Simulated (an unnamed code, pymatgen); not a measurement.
**What cell gives these lines?**

A single-phase powder gives the lines below with neutrons of λ = 1.594 Å. Its formula is Br4Ti0.7Li2.

Calculated pattern (pymatgen): kinematic powder neutron diffraction, constant wavelength, bound coherent scattering lengths of natural elements, Lorentz factor 1/(sin² θ cos θ), nuclear scattering alone, isotropic B of 0.9 Å² (Br), 0.96 Å² (Ti) and 1.59 Å² (Li). Listed are lines of intensity 0.1 or more between 5° and 55°.

```csv
2θ (°),I
14.431,0.7
16.903,0.3
23.509,0.1
25.797,0.1
28.110,1.5
29.097,100.0
29.682,0.8
31.003,88.3
34.188,14.3
35.181,27.6
36.636,0.5
38.520,2.3
39.273,0.2
44.271,1.2
48.088,7.5
49.869,27.6
51.947,0.6
53.032,6.3
```

Q: What are the crystal system, the lattice parameters and the possible space groups?

The lines index on orthorhombic axes, where 1/d² = h²/a² + k²/b² + l²/c². Least squares over the listed lines gives 1/a² = 0.016334, 1/b² = 0.008501 and 1/c² = 0.078445 Å⁻².

| 2θ (°) | 1/d² obs | hkl | 1/d² calc |
| --- | --- | --- | --- |
| 14.431 | 0.02484 | 110 | 0.02483 |
| 16.903 | 0.03401 | 020 | 0.03401 |
| 23.509 | 0.06533 | 200 | 0.06533 |
| 25.797 | 0.07845 | 001 | 0.07845 |
| 28.110 | 0.09285 | 130 | 0.09285 |
| 29.097 | 0.09934 | 220 | 0.09934 |
| 29.682 | 0.10328 | 111 | 0.10328 |
| 31.003 | 0.11245 | 021 | 0.11245 |
| 34.188 | 0.13602 | 040 | 0.13602 |
| 35.181 | 0.14378 | 201 | 0.14378 |
| 36.636 | 0.15551 | 310 | 0.15550 |
| 38.520 | 0.17129 | 131 | 0.17129 |
| 39.273 | 0.17779 | 221 | 0.17779 |
| 44.271 | 0.22351 | 330 | 0.22351 |
| 48.088 | 0.26134 | 400 | 0.26134 |
| 49.869 | 0.27980 | 241 | 0.27980 |
| 51.947 | 0.30196 | 331 | 0.30196 |
| 53.032 | 0.31378 | 002 | 0.31378 |

Cell: a = 7.8245 Å, b = 10.8457 Å, c = 3.5704 Å; volume 303.0 Å³. The axes may be named in another order, which changes the symbols below.

All indices obey h+k=2n, so the lattice is C-centred (C). The space group sets no further condition on zones or rows. Absences alone leave C222, Cmm2, C2mm, Cm2m and Cmmm; intensities must choose among them.

In the model, 2 formula units of Br4Ti0.7Li2 fill the cell, 21.6 Å³ a site, density 4.02 g/cm³.

The pattern was computed from this structure, Br₄Ti₀.₇Li₂, Cmmm (no. 65):

```csv
site,atom,x,y,z,occupancy
4i,Br,1/2,0.2574,0,1
4h,Br,0.2454,0,1/2,1
2a,Ti,0,0,0,0.7
4f,Li,1/4,1/4,1/2,1
```

The structure is made up (other elements in a known structure type) and was relaxed with DFT (PBEsol) in that symmetry; it need not be stable. For this simulation it was changed by hand, without relaxation: 0.3 of the Ti site 3 is left empty.

Wall times of the underlying runs (Li2TiBr4), all on 4 threads of AMD EPYC 7B13 (Zen 3), shared host:

| program | run | level | atoms | k-mesh | cutoff | wall time |
| --- | --- | --- | --- | --- | --- | --- |
| pymatgen | neutron powder pattern | – | – | – | – | 1.3 s |
| unnamed code | cell relaxation | PBEsol | 7 | 4×4×7 | 420 eV | 11 s |

[Logs are printed without paths, hosts, clocks, repeated set-up lines and the standing remarks that a program may print on its own settings, such as how far it seeks lower states.]

[A formula made up here can match a known compound.]
